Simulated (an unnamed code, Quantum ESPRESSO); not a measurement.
# 1T-GeS2, 1 layer: simulated STM images, part 2 of 4

What would a tunnelling microscope show on 1T-GeS2, 1 layer at either bias?

Quantum ESPRESSO 7.5; plane-wave DFT, PBE, GBRV ultrasoft pseudopotentials; geometry and cross-check by the unnamed code with PAW datasets.

So far. Step 2 (Relaxation with the unnamed code): The relaxation lowers the energy by 1100 meV an atom.

## Step 3: SCF with pw.x

Both faces are alike, so no dipole correction is needed.

Level of this step: plane-wave DFT, PBE, GBRV ultrasoft pseudopotentials (Quantum ESPRESSO 7.5).

The input, scf.in:

```
&control
  prefix = 'scf'
  outdir = './out'
  pseudo_dir = './pseudo'
  calculation = 'scf'
  tprnfor = .true.
/
&system
  ibrav = 0
  nat = 3
  ntyp = 2
  ecutwfc = 40
  ecutrho = 200
  occupations = 'smearing'
  smearing = 'gaussian'
  degauss = 0.01
/
&electrons
  conv_thr = 1e-07
  mixing_beta = 0.4
  electron_maxstep = 120
  mixing_mode = 'local-TF'
/
ATOMIC_SPECIES
  S   32.0600  s_pbe_v1.4.uspp.F.UPF
  Ge  72.6300  ge_pbe_v1.4.uspp.F.UPF
CELL_PARAMETERS angstrom
  3.45000000002522 0.00000000000000 0.00000000000000
  -1.72500000001261 2.98778764307816 0.00000000000000
  0.00000000000000 0.00000000000000 17.78885438200000
ATOMIC_POSITIONS crystal
  S   0.666666666667 0.333333333333 0.421589892002
  Ge  -0.000000000000 -0.000000000000 0.500000000000
  S   0.333333333333 0.666666666667 0.578410107998
K_POINTS automatic
  12 12 1 0 0 0
```

On the command line:

```console
$ OMP_NUM_THREADS=1 mpirun -n 2 pw.x -nk 2 -in scf.in > scf.out
```

Log:

```text
Program PWSCF v.7.5 starts
[citation notice left out]

     Parallel version (MPI & OpenMP), running on       2 processor cores
     Number of MPI processes:                 2
     Threads/MPI process:                     1

     MPI processes distributed on     1 nodes
[...]
Current dimensions of program PWSCF are:
     Max number of different atomic species (ntypx) = 10
     Max number of k-points (npk) =  40000
     Max angular momentum in pseudopotentials (lmaxx) =  4
     Message from routine setup:
     using ibrav=0 with symmetry is DISCOURAGED, use correct ibrav instead

     K-points division:     npool     =       2
     Subspace diagonalization in iterative solution of the eigenvalue problem:
     a serial algorithm will be used

     G-vector sticks info
     --------------------
     sticks:   dense  smooth     PW     G-vecs:    dense   smooth      PW
     Sum         583     475    151                59113    42201    7053

     Using Slab Decomposition

     bravais-lattice index     =            0
     lattice parameter (alat)  =       6.5196  a.u.
     unit-cell volume          =    1237.4094 (a.u.)^3
     number of atoms/cell      =            3
     number of atomic types    =            2
     number of electrons       =        26.00
     number of Kohn-Sham states=           17
     kinetic-energy cutoff     =      40.0000  Ry
     charge density cutoff     =     200.0000  Ry
     scf convergence threshold =      1.0E-07
     mixing beta               =       0.4000
     number of iterations used =            8  local-TF  mixing
     Exchange-correlation=  SLA  PW   PBX  PBC
                           (   1   4   3   4   0   0   0)

     celldm(1)=   6.519555  celldm(2)=   0.000000  celldm(3)=   0.000000
     celldm(4)=   0.000000  celldm(5)=   0.000000  celldm(6)=   0.000000

     crystal axes: (cart. coord. in units of alat)
               a(1) = (   1.000000   0.000000   0.000000 )
               a(2) = (  -0.500000   0.866025   0.000000 )
               a(3) = (   0.000000   0.000000   5.156190 )

     reciprocal axes: (cart. coord. in units 2 pi/alat)
               b(1) = (  1.000000  0.577350 -0.000000 )
               b(2) = (  0.000000  1.154701  0.000000 )
               b(3) = (  0.000000 -0.000000  0.193942 )

     PseudoPot. # 1 for S  read from file:
     ./pseudo/s_pbe_v1.4.uspp.F.UPF
     Pseudo is Ultrasoft + core correction, Zval =  6.0
     Generated by new atomic code, or converted to UPF format
     Using radial grid of  907 points,  6 beta functions with:
                l(1) =   0
                l(2) =   0
                l(3) =   1
                l(4) =   1
                l(5) =   2
                l(6) =   2
     Q(r) pseudized with  8 coefficients,  rinner =    1.300   1.300   1.300
                                                       1.300   1.300

     PseudoPot. # 2 for Ge read from file:
     ./pseudo/ge_pbe_v1.4.uspp.F.UPF
     Pseudo is Ultrasoft + core correction, Zval = 14.0
     Generated by new atomic code, or converted to UPF format
     Using radial grid of  873 points,  6 beta functions with:
                l(1) =   0
                l(2) =   0
                l(3) =   1
                l(4) =   1
                l(5) =   2
                l(6) =   2
     Q(r) pseudized with  8 coefficients,  rinner =    1.400   1.400   1.400
                                                       1.400   1.400

     atomic species   valence    mass     pseudopotential
     S                 6.00    32.06000     S ( 1.00)
     Ge               14.00    72.63000     Ge( 1.00)

     12 Sym. Ops., with inversion, found

   Cartesian axes

     site n.     atom                  positions (alat units)
         1        S      tau(   1) = (   0.5000000   0.2886751   2.1737974  )
         2        Ge     tau(   2) = (   0.0000000   0.0000000   2.5780948  )
         3        S      tau(   3) = (  -0.0000000   0.5773503   2.9823922  )

     number of k points=    19  Gaussian smearing, width (Ry)=  0.0100
                       cart. coord. in units 2pi/alat
        k(    1) = (   0.0000000   0.0000000   0.0000000), wk =   0.0138889
        k(    2) = (   0.0000000   0.0962250   0.0000000), wk =   0.0833333
        k(    3) = (   0.0000000   0.1924501   0.0000000), wk =   0.0833333
        k(    4) = (   0.0000000   0.2886751   0.0000000), wk =   0.0833333
        k(    5) = (   0.0000000   0.3849002   0.0000000), wk =   0.0833333
        k(    6) = (   0.0000000   0.4811252   0.0000000), wk =   0.0833333
        k(    7) = (   0.0000000  -0.5773503   0.0000000), wk =   0.0416667
        k(    8) = (   0.0833333   0.1443376   0.0000000), wk =   0.0833333
        k(    9) = (   0.0833333   0.2405626   0.0000000), wk =   0.1666667
        k(   10) = (   0.0833333   0.3367877   0.0000000), wk =   0.1666667
[...]
k(   19) = (   0.3333333   0.5773503   0.0000000), wk =   0.0277778

     Dense  grid:    59113 G-vectors     FFT dimensions: (  30,  30, 160)

     Smooth grid:    42201 G-vectors     FFT dimensions: (  27,  27, 135)

     Initial potential from superposition of free atoms

     starting charge      25.9991, renormalised to      26.0000

     negative rho (up, down):  1.646E-04 0.000E+00
     Starting wfcs are   17 randomized atomic wfcs

     Self-consistent Calculation

     iteration #  1     ecut=    40.00 Ry     beta= 0.40
     Davidson diagonalization with overlap
     ethr =  1.00E-02,  avg # of iterations =  3.3

     Threshold (ethr) on eigenvalues was too large:
     Diagonalizing with lowered threshold

     Davidson diagonalization with overlap
     ethr =  3.46E-04,  avg # of iterations =  2.3

     negative rho (up, down):  4.804E-07 0.000E+00

     total energy              =    -261.89842631 Ry
     estimated scf accuracy    <       0.08653041 Ry

     iteration #  2     ecut=    40.00 Ry     beta= 0.40
[...]
total energy              =    -261.88429978 Ry
     estimated scf accuracy    <       0.03892145 Ry

     iteration #  3     ecut=    40.00 Ry     beta= 0.40
[...]
total energy              =    -261.89035417 Ry
     estimated scf accuracy    <       0.00126849 Ry

     iteration #  4     ecut=    40.00 Ry     beta= 0.40
[...]
total energy              =    -261.89036529 Ry
     estimated scf accuracy    <       0.00036211 Ry

     iteration #  5     ecut=    40.00 Ry     beta= 0.40
[...]
total energy              =    -261.89040175 Ry
     estimated scf accuracy    <       0.00007023 Ry

     iteration #  6     ecut=    40.00 Ry     beta= 0.40
[...]
total energy              =    -261.89040840 Ry
     estimated scf accuracy    <       0.00004791 Ry

     iteration #  7     ecut=    40.00 Ry     beta= 0.40
[...]
negative rho (up, down):  3.832E-08 0.000E+00

[...]
total energy              =    -261.89042152 Ry
     estimated scf accuracy    <       0.00001752 Ry

     iteration #  8     ecut=    40.00 Ry     beta= 0.40
[...]
negative rho (up, down):  1.537E-05 0.000E+00

[...]
total energy              =    -261.89042972 Ry
     estimated scf accuracy    <       0.00000475 Ry

     iteration #  9     ecut=    40.00 Ry     beta= 0.40
[...]
negative rho (up, down):  2.019E-05 0.000E+00

[...]
total energy              =    -261.89043232 Ry
     estimated scf accuracy    <       0.00000122 Ry

     iteration # 10     ecut=    40.00 Ry     beta= 0.40
[...]
negative rho (up, down):  4.017E-05 0.000E+00

[...]
total energy              =    -261.89043246 Ry
     estimated scf accuracy    <       0.00000017 Ry

     iteration # 11     ecut=    40.00 Ry     beta= 0.40
[...]
negative rho (up, down):  4.134E-05 0.000E+00

[...]
End of self-consistent calculation

          k = 0.0000 0.0000 0.0000 (  5359 PWs)   bands (ev):

   -26.6900 -26.6900 -26.6619 -26.6577 -26.6577 -16.9292 -14.5790  -7.9966
    -3.4487  -2.8602  -2.8602  -2.5103  -2.5103  -0.1082   1.6845   2.5606
     2.5606

          k = 0.0000 0.0962 0.0000 (  5349 PWs)   bands (ev):

   -26.6913 -26.6886 -26.6609 -26.6585 -26.6575 -16.8357 -14.5146  -8.0015
    -3.6971  -3.3982  -3.2107  -2.8417  -2.3579   0.2668   2.0748   2.5969
     2.7528

          k = 0.0000 0.1925 0.0000 (  5317 PWs)   bands (ev):

   -26.6952 -26.6851 -26.6614 -26.6572 -26.6567 -16.5589 -14.3339  -8.0904
    -5.0015  -3.7572  -3.6893  -3.2973  -2.3185   0.3181   2.3775   3.2208
     3.4344

          k = 0.0000 0.2887 0.0000 (  5291 PWs)   bands (ev):

   -26.7010 -26.6812 -26.6644 -26.6547 -26.6525 -16.1110 -14.0803  -8.4983
    -6.0497  -4.4869  -4.2754  -3.1684  -2.4228  -0.2647   2.7215   3.6964
     3.7937

          k = 0.0000 0.3849 0.0000 (  5284 PWs)   bands (ev):

   -26.7072 -26.6786 -26.6673 -26.6513 -26.6477 -15.5216 -13.8498  -9.2846
    -6.7410  -4.8755  -4.6848  -3.0765  -2.5703  -0.9228   2.7376   3.5851
     3.9680

          k = 0.0000 0.4811 0.0000 (  5250 PWs)   bands (ev):

   -26.7118 -26.6775 -26.6694 -26.6481 -26.6441 -14.8632 -13.8108 -10.0087
    -7.2591  -4.9438  -4.8489  -3.0802  -2.6853  -1.4010   2.5839   3.5162
     4.0559

[...]
the Fermi energy is    -1.9344 ev

!    total energy              =    -261.89043246 Ry
     estimated scf accuracy    <       0.00000007 Ry
     smearing contrib. (-TS)   =      -0.00000019 Ry
     internal energy E=F+TS    =    -261.89043227 Ry

     The total energy is F=E-TS. E is the sum of the following terms:
     one-electron contribution =    -937.93138097 Ry
     hartree contribution      =     479.38328826 Ry
     xc contribution           =     -75.21097938 Ry
     ewald contribution        =     271.86863982 Ry

     convergence has been achieved in  11 iterations

     negative rho (up, down):  4.134E-05 0.000E+00

     Forces acting on atoms (cartesian axes, Ry/au):

     atom    1 type  1   force =     0.00000000    0.00000000   -0.00017519
     atom    2 type  2   force =     0.00000000    0.00000000    0.00000000
     atom    3 type  1   force =     0.00000000    0.00000000    0.00017519

     Total force =     0.000248     Total SCF correction =     0.000677
     SCF correction compared to forces is large: reduce conv_thr to get better values

[...]
=------------------------------------------------------------------------------=
   JOB DONE.
=------------------------------------------------------------------------------=
```

Numbers from this step:

```
free energy  : -3563.2009 eV
Fermi energy : -1.934 eV
```

## Step 4: Potential by pp.x

The electrostatic potential (plot_num = 11) is written and averaged over planes.

The input, pot.in:

```
&inputpp
  prefix = 'scf'
  outdir = './out'
  filplot = 'pot.dat'
  plot_num = 11
/
```

On the command line:

```console
$ OMP_NUM_THREADS=1 mpirun -n 2 pp.x -in pot.in > pot.out
```

Log:

```text
[banner, memory and clock lines left out]
Program POST-PROC v.7.5 starts

          URL

     ./out/scf.save/

     IMPORTANT: XC functional enforced from input :
     Exchange-correlation= PBE
                           (   1   4   3   4   0   0   0)
     Any further DFT definition will be discarded
     Please, verify this is what you really want

     negative rho (up, down):  4.134E-05 0.000E+00

     Calling punch_plot, plot_num =  11
     Writing data to file  pot.dat
     Message from routine chdens:
     namelist plot not found or invalid, exiting
```

Read from the output:

```
slope of the potential above                                          : 2.24e-5 eV/Å
upper vacuum line continued to the top atoms, over the Fermi level    : 6.101 eV
slope of the potential below                                          : -2.10e-5 eV/Å
lower vacuum line continued to the bottom atoms, over the Fermi level : 6.101 eV
vacuum level at the upper face over a Fermi level inside the gap      : 6.101 eV
vacuum level at the lower face over a Fermi level inside the gap      : 6.101 eV
```

Electrostatic potential energy of an electron; zero at the Fermi level, which the smearing puts inside the gap. The potential energy, planar mean by z:

| z (Å) | potential energy, planar mean (eV) |
| --- | --- |
| 0 | 6.10 |
| 1 | 6.10 |
| 2 | 6.10 |
| 3 | 6.10 |
| 4 | 6.10 |
| 5 | 6.08 |
| 6 | 5.69 |
| 7 | -2.71 |
| 8 | -6.37 |
| 9 | -8.33 |
| 10 | -9.07 |
| 11 | 1.34 |
| 12 | 5.89 |
| 13 | 6.09 |
| 14 | 6.10 |
| 15 | 6.10 |
| 16 | 6.10 |
| 17 | 6.10 |

The vacuum is flat to 0.1 meV/Å, so its level is well defined. Inside the slab the curve depends on the local part of the pseudopotentials; only the vacuum level has a meaning of its own.

## Step 5: Denser mesh at fixed density

An energy window needs more k-points and empty bands than the ground state, and tightly converged tails in the vacuum.

nscf.in is the input of step 3 with these lines changed:

```diff
@@ -1,7 +1,6 @@
 &control
-  prefix = 'scf'
+  prefix = 'nscf'
   outdir = './out'
   pseudo_dir = './pseudo'
-  calculation = 'scf'
-  tprnfor = .true.
+  calculation = 'nscf'
 /
@@ -16,5 +15,6 @@
   degauss = 0.01
+  nbnd = 20
 /
 &electrons
-  conv_thr = 1e-07
+  conv_thr = 1e-09
   mixing_beta = 0.4
@@ -22,2 +22,3 @@
   mixing_mode = 'local-TF'
+  diago_full_acc = .true.
 /
@@ -35,2 +36,2 @@
 K_POINTS automatic
-  12 12 1 0 0 0
+  24 24 1 0 0 0
```

On the command line:

```console
$ cp -r out/scf.save out/nscf.save
$ cp out/scf.xml out/nscf.xml
$ OMP_NUM_THREADS=1 mpirun -n 2 pw.x -nk 1 -in nscf.in > nscf.out
```

Log:

```text
[banner, memory and clock lines left out]
Program PWSCF v.7.5 starts
[citation notice left out]

[...]
Message from routine setup:
[...]
bravais-lattice index     =            0
     lattice parameter (alat)  =       6.5196  a.u.
     unit-cell volume          =    1237.4094 (a.u.)^3
     number of atoms/cell      =            3
     number of atomic types    =            2
     number of electrons       =        26.00
     number of Kohn-Sham states=           20
     kinetic-energy cutoff     =      40.0000  Ry
     charge density cutoff     =     200.0000  Ry
     Exchange-correlation=  SLA  PW   PBX  PBC
                           (   1   4   3   4   0   0   0)

[...]
PseudoPot. # 1 for S  read from file:
     ./pseudo/s_pbe_v1.4.uspp.F.UPF
     Pseudo is Ultrasoft + core correction, Zval =  6.0
     Generated by new atomic code, or converted to UPF format
     Using radial grid of  907 points,  6 beta functions with:
                l(1) =   0
                l(2) =   0
                l(3) =   1
                l(4) =   1
                l(5) =   2
                l(6) =   2
     Q(r) pseudized with  8 coefficients,  rinner =    1.300   1.300   1.300
                                                       1.300   1.300

     PseudoPot. # 2 for Ge read from file:
     ./pseudo/ge_pbe_v1.4.uspp.F.UPF
     Pseudo is Ultrasoft + core correction, Zval = 14.0
     Generated by new atomic code, or converted to UPF format
     Using radial grid of  873 points,  6 beta functions with:
                l(1) =   0
                l(2) =   0
                l(3) =   1
                l(4) =   1
                l(5) =   2
                l(6) =   2
     Q(r) pseudized with  8 coefficients,  rinner =    1.400   1.400   1.400
                                                       1.400   1.400

     atomic species   valence    mass     pseudopotential
     S                 6.00    32.06000     S ( 1.00)
     Ge               14.00    72.63000     Ge( 1.00)

     12 Sym. Ops., with inversion, found

[...]
number of k points=    61  Gaussian smearing, width (Ry)=  0.0100
[...]
Dense  grid:    59113 G-vectors     FFT dimensions: (  30,  30, 160)

     Smooth grid:    42201 G-vectors     FFT dimensions: (  27,  27, 135)

     The potential is recalculated from file :
     ./out/nscf.save/charge-density

     negative rho (up, down):  4.134E-05 0.000E+00
     Starting wfcs are   17 randomized atomic wfcs +    3 random wfcs

     Band Structure Calculation
     Davidson diagonalization with overlap

     ethr =  3.85E-12,  avg # of iterations = 60.1

     End of band structure calculation

          k = 0.0000 0.0000 0.0000 (  5359 PWs)   bands (ev):

   -26.6932 -26.6932 -26.6650 -26.6609 -26.6609 -16.9305 -14.5793  -7.9968
    -3.4486  -2.8611  -2.8611  -2.5108  -2.5108  -0.1096   1.6830   2.5591
     2.5591   3.6094   3.8635   4.6318

          k = 0.0000 0.0481 0.0000 (  5339 PWs)   bands (ev):

   -26.6935 -26.6929 -26.6648 -26.6611 -26.6608 -16.9071 -14.5631  -7.9970
    -3.4418  -3.1202  -2.9779  -2.5780  -2.4451   0.0172   1.8169   2.5339
     2.6090   3.6606   3.8832   4.6727

[...]
the Fermi energy is    -1.9293 ev
     (compare with:    -1.9344 eV, computed in scf)

[...]
```

Numbers from this step:

```
Fermi energy : -1.929 eV
```

[end of part 2 of 4]

[Logs are printed without paths, hosts, clocks, repeated set-up lines and the standing remarks that a program may print on its own settings, such as how far it seeks lower states.]

[Hosts, paths, dates, database ids (printed as entryN), source tags and the programs' standing remarks are cut or masked in the printed files.]

[Maps of the electrostatic potential energy from the unnamed code leave out the sawtooth potential of an applied field or a dipole correction, so their vacuum need not be flat; planar profiles and work functions include it.]
